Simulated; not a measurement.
# The 2H-WSTe bilayer (2H stacking) under a gate, part 2 of 2

Aim: charge, voltage and capacitance of the 2H-WSTe bilayer (2H stacking) in a field-effect set-up.

Plane-wave DFT, PBE-D3(BJ), built-in PAW (the session's first sound run).

So far. Step 10 (Gated layer, added electrons -6×10¹³ per cm²): Against the uncharged case this takes -4.39 V.

**11. Gated layer, added electrons -10×10¹³ per cm²**

Input file input.yaml:

```yaml
crystal:
  lattice:
    - [3.3250441343, 0.0, 0.0]
    - [-1.6625220671, 2.879572689, 0.0]
    - [0.0, 0.0, 50.4816557189]
  atoms:
    - { symbol: Te, position: [0.3333333333, 0.6666666667, 0.4021262716] }
    - { symbol: W, position: [0.0, 0.0, 0.4401568998] }
    - { symbol: S, position: [0.3333333333, 0.6666666667, 0.4696300471] }
    - { symbol: Te, position: [0.0, 0.0, 0.5303451407] }
    - { symbol: W, position: [0.3333333333, 0.6666666667, 0.568416366] }
    - { symbol: S, position: [0.0, 0.0, 0.5978737284] }
  periodic: [true, true, false]
  symmetry: { detect: true }
total_charge: 0.095747
kpoints:
  mp_grid: { grid: [48, 48, 1] }
  band_path:
    path: [[0, 0, 0], [0.5, 0, 0], [0.33333333, 0.33333333, 0], [0, 0, 0]]
    npoints: 16
hamiltonian:
  xc: pbe
  dispersion: d3bj
scf:
  occupations: { method: fermi_dirac, width: 0.02585 }
  convergence: { dr2_threshold: 1.0e-10 }
output:
  forces: true
  eigenvalues: true
  dos: { projected: true, e_range: [-3, 3], de: 0.01 }
  write_potential: true
  write_density: true
  volumetric_format: npy
  elf: true
external_charges:
  - { charge: 0, barrier: 10, axis: 3, height: 33.682, sigma: 0.25 }
  - { charge: -0.095747, axis: 3, height: 35.182, sigma: 0.5 }
```

Run with:

```console
> dft run input.yaml --threads 4 --pin off --max-ram 16384MiB --backend cpu --events-out ev --progress --plain --runs-dir out
```

Elapsed: 8 min, on 4 threads of Arm Neoverse V1, shared host; peak memory 3 GiB; 32 min of CPU time.

The density of states has structure finer than the step of the table below, so its rows give means over 0.1 eV, whole bins alone (the curve runs from -3 to 1.99 eV). Peaks (eV: height): -2.80: 7.54, -2.16: 9.05, -1.69: 16.4, -0.56: 9.50, 1.02: 12.4, 1.26: 8.59, 1.51: 7.75.

The density of states by energy, zero at the Fermi level; means over each step:

energy (eV), density of states (states/eV a cell) and a bar:
```
     -2.9        4.1 ##############
     -2.8        5.3 ###################
     -2.7        2.8 #########
     -2.6        4.0 ##############
     -2.5        3.1 ##########
     -2.4        2.7 ########
     -2.3        2.6 ########
     -2.2        5.1 ##################
     -2.1        7.1 ###########################
     -2.0        4.0 ##############
     -1.9        5.4 ###################
     -1.8        5.0 ##################
     -1.7        8.0 ##############################
     -1.6        5.3 ###################
     -1.5        2.5 ########
     -1.4        1.9 #####
     -1.3        2.0 ######
     -1.2        2.7 #########
     -1.1        2.7 ########
     -1.0        1.7 ####
     -0.9        1.1 ##
     -0.8        1.3 ###
     -0.7        1.8 #####
     -0.6        5.2 ###################
     -0.5        5.1 ##################
     -0.4        3.8 #############
     -0.3        0.8 #
     -0.2        0.6 
     -0.1        0.6 
      0.0        0.6 
      0.1        1.5 ####
      0.2        2.1 ######
      0.3        3.3 ###########
      0.4        4.0 ##############
      0.5        2.5 ########
      0.6        1.9 #####
      0.7        1.5 ####
      0.8        1.3 ###
      0.9        0.8 #
      1.0        4.4 ###############
      1.1        4.8 #################
      1.2        5.7 #####################
      1.3        6.0 ######################
      1.4        4.9 #################
      1.5        7.0 ##########################
      1.6        4.2 ###############
      1.7        1.6 ####
      1.8        1.2 ##
      1.9        2.8 #########
```

Against the uncharged case this takes -7.34 V.

**12. The series together**

This step: plane-wave DFT, PBE-D3(BJ), built-in PAW; charging by gates.

The potential behind each gate is read from every run and counted from the uncharged case.

Voltage on the gate against the layer's Fermi level, from the uncharged case. The gate voltage by added electrons:

```tsv
added electrons (10¹³ per cm²)	gate voltage (V)
-10.00	-7.34
-6.00	-4.39
-3.00	-2.20
-1.00	-0.743
0.00	0
1.00	0.832
3.00	2.55
6.00	5.05
10.00	8.12
```

Charge step over voltage step between neighbouring densities. Table of total capacitance by added electrons:

```tsv
added electrons (10¹³ per cm²)	total capacitance (µF/cm²)
-8.00	2.17
-4.50	2.20
-2.00	2.20
-0.50	2.16
0.50	1.93
2.00	1.86
4.50	1.93
8.00	2.09
```

Work function of the face away from the gate. Work function of the far face against added electrons:

```tsv
added electrons (1e13 /cm²)	work function of the far face (eV)
-10.00	3.11
-6.00	3.10
-3.00	3.10
-1.00	3.09
0.00	3.08
1.00	3.06
3.00	3.06
6.00	3.08
10.00	3.12
```

By hand: 10¹³ electrons per cm² are 0.001 e/Å², which by Gauss's law end a field of 0.181 V/Å. At 10×10¹³ holes per cm² the field towards a gate is 1.810 V/Å, which over the 5 Å from the outer atoms would drop 9.05 V; the run needs 7.34 V.

**13. Varying the input: basis.ecutrho_ratio = 9**

This step: plane-wave DFT, PBE-D3(BJ), built-in PAW.

A run with a changed input: it repeats the earlier run at 1 × 10¹³ added electrons per cm² with basis.ecutrho_ratio to 9.

Edit input.yaml of step 11 so:

```diff
@@ -14,3 +14,3 @@
   symmetry: { detect: true }
-total_charge: 0.095747
+total_charge: -0.009575
 kpoints:
@@ -29,3 +29,2 @@
   eigenvalues: true
-  dos: { projected: true, e_range: [-3, 3], de: 0.01 }
   write_potential: true
@@ -33,5 +32,6 @@
   volumetric_format: npy
-  elf: true
 external_charges:
   - { charge: 0, barrier: 10, axis: 3, height: 33.682, sigma: 0.25 }
-  - { charge: -0.095747, axis: 3, height: 35.182, sigma: 0.5 }
+  - { charge: 0.009575, axis: 3, height: 35.182, sigma: 0.5 }
+basis:
+  ecutrho_ratio: 9
```

It took 7.3 min on 4 threads; peak memory 3.4 GiB.

Numbers from this step:

```yaml
energy_at_zero_smearing: -36538.4069 eV
potential_beyond_the_upper_barrier_and_gate_less_the_barrier_from_the_fermi_level: 4.796 eV
```

The electronic bands at the labelled points (eV, zero at the Fermi level):

```tsv
point	band 33	band 34	band 35	band 36	band 37	band 38	band 39	band 40
Γ	-1.03	-1.03	-0.87	-0.17	1.44	1.44	2.34	2.55
halfway	-2.26	-1.90	-1.26	-0.94	0.33	1.13	1.39	2.01
M	-2.24	-1.94	-1.15	-0.84	0.84	1.03	1.93	2.10
halfway	-2.84	-2.38	-1.66	-0.59	0.58	1.33	1.59	1.94
K	-3.37	-2.40	-1.54	-0.49	0.15	1.08	1.23	2.07
halfway	-2.14	-1.86	-1.76	-0.68	0.09	0.96	1.09	1.76
Γ	-1.03	-1.03	-0.87	-0.17	1.44	1.44	2.34	2.55
```

```tsv
quantity	this run	earlier run	difference
potential beyond the upper barrier and gate, less the barrier, from the Fermi level (eV)	4.796	4.796	1.7e-4
```

Nothing in the table moves by 0.01 in its unit. The run took 26 SCF cycles against 25.

The path shows an indirect gap of 0.20 eV (valence top at Γ, conduction bottom between K and Γ). The least direct gap is 0.64 eV.

**14. A changed input**

This step: plane-wave DFT, PBE-D3(BJ), built-in PAW, but for the change named below.

Another changed input: it repeats the earlier run at 1 × 10¹³ added electrons per cm² with scf.algorithm to density_mixing and hamiltonian.xc from pbe to revpbe.

Edit input.yaml of step 13 so:

```diff
@@ -21,3 +21,3 @@
 hamiltonian:
-  xc: pbe
+  xc: revpbe
   dispersion: d3bj
@@ -26,2 +26,3 @@
   convergence: { dr2_threshold: 1.0e-10 }
+  algorithm: density_mixing
 output:
@@ -35,3 +36 @@
   - { charge: 0.009575, axis: 3, height: 35.182, sigma: 0.5 }
-basis:
-  ecutrho_ratio: 9
```

Run time: 7.4 min. Hardware: 4 threads; peak memory 3 GiB; 29 min of CPU time.

Numbers from this step:

- energy at zero smearing: -36576.3268 eV
- potential beyond the upper barrier and gate, less the barrier, from the Fermi level: 4.705 eV

Electronic bands along the path, in eV, zero at the Fermi level:

```tsv
point	band 33	band 34	band 35	band 36	band 37	band 38	band 39	band 40
Γ	-1.02	-1.02	-0.88	-0.16	1.42	1.42	2.26	2.54
halfway	-2.26	-1.91	-1.25	-0.94	0.33	1.12	1.40	2.02
M	-2.25	-1.96	-1.15	-0.84	0.84	1.02	1.94	2.11
halfway	-2.85	-2.38	-1.67	-0.58	0.57	1.32	1.60	1.94
K	-3.38	-2.41	-1.55	-0.48	0.15	1.09	1.24	2.06
halfway	-2.14	-1.86	-1.77	-0.67	0.09	0.96	1.10	1.77
Γ	-1.02	-1.02	-0.88	-0.16	1.42	1.42	2.26	2.54
```

Force by atom:

```tsv
atom	x (eV/Å)	y (eV/Å)	z (eV/Å)	size
Te1	0.0000	0.0000	0.0202	0.0202
W2	0.0000	0.0000	0.0635	0.0635
S3	0.0000	0.0000	0.0614	0.0614
Te4	0.0000	0.0000	-0.0833	0.0833
W5	0.0000	0.0000	-0.0998	0.0998
S6	0.0000	0.0000	0.0338	0.0338
```

```tsv
quantity	this run	earlier run	difference
potential beyond the upper barrier and gate, less the barrier, from the Fermi level (eV)	4.705	4.796	-0.091
```

It moves by -0.0912 eV.

On this path the gap is indirect, 0.19 eV, with the valence top at Γ and the conduction bottom between K and Γ. The least direct gap is 0.63 eV.

**15. Outcome**

| Property | Result |
| --- | --- |
| gap with uncharged gates | 0.110 eV |
| gate voltage at 10×10¹³ holes per cm² | -7.34 V |
| gate voltage at 10×10¹³ electrons per cm² | +8.12 V |
| total capacitance near 8×10¹³ holes per cm² | 2.17 µF/cm² |

Putting 10×10¹³ holes per cm² on the layer takes -7.34 V on the gate; how far the Fermi level moves against the bands is taken for single layers without spin and with an even electron count alone. Plates 5 Å apart would give 1.77 µF/cm² in vacuum; the computed total runs from 1.9 to 2.20 µF/cm². A value over that of the plates means that the screening charge has its centre outside the outer atoms; a low density of states works the other way. The smearing of 0.02585 eV is not small against the gap, so carriers at low density are thermal. Few carriers sample few k-points, so the slopes at the lowest densities depend on the mesh and on the temperature. The gates are charged sheets behind model barriers, not atoms. Spin-orbit coupling is left out, which matters for the bands of elements this heavy.

[Logs are printed without paths, hosts, clocks, repeated set-up lines and the standing remarks that a program may print on its own settings, such as how far it seeks lower states.]

[Hosts, paths, dates, database ids (printed as entryN), source tags and the programs' standing remarks are cut or masked in the printed files.]

[Maps of the electrostatic potential energy from the program leave out the sawtooth potential of an applied field or a dipole correction, so their vacuum need not be flat; planar profiles and work functions include it.]

[The density of states shown here was stored with 400 of the rows of the run's finer table, so its peaks can read low, often by over a quarter, or be missed, and its means over a window can be off by a tenth or more.]
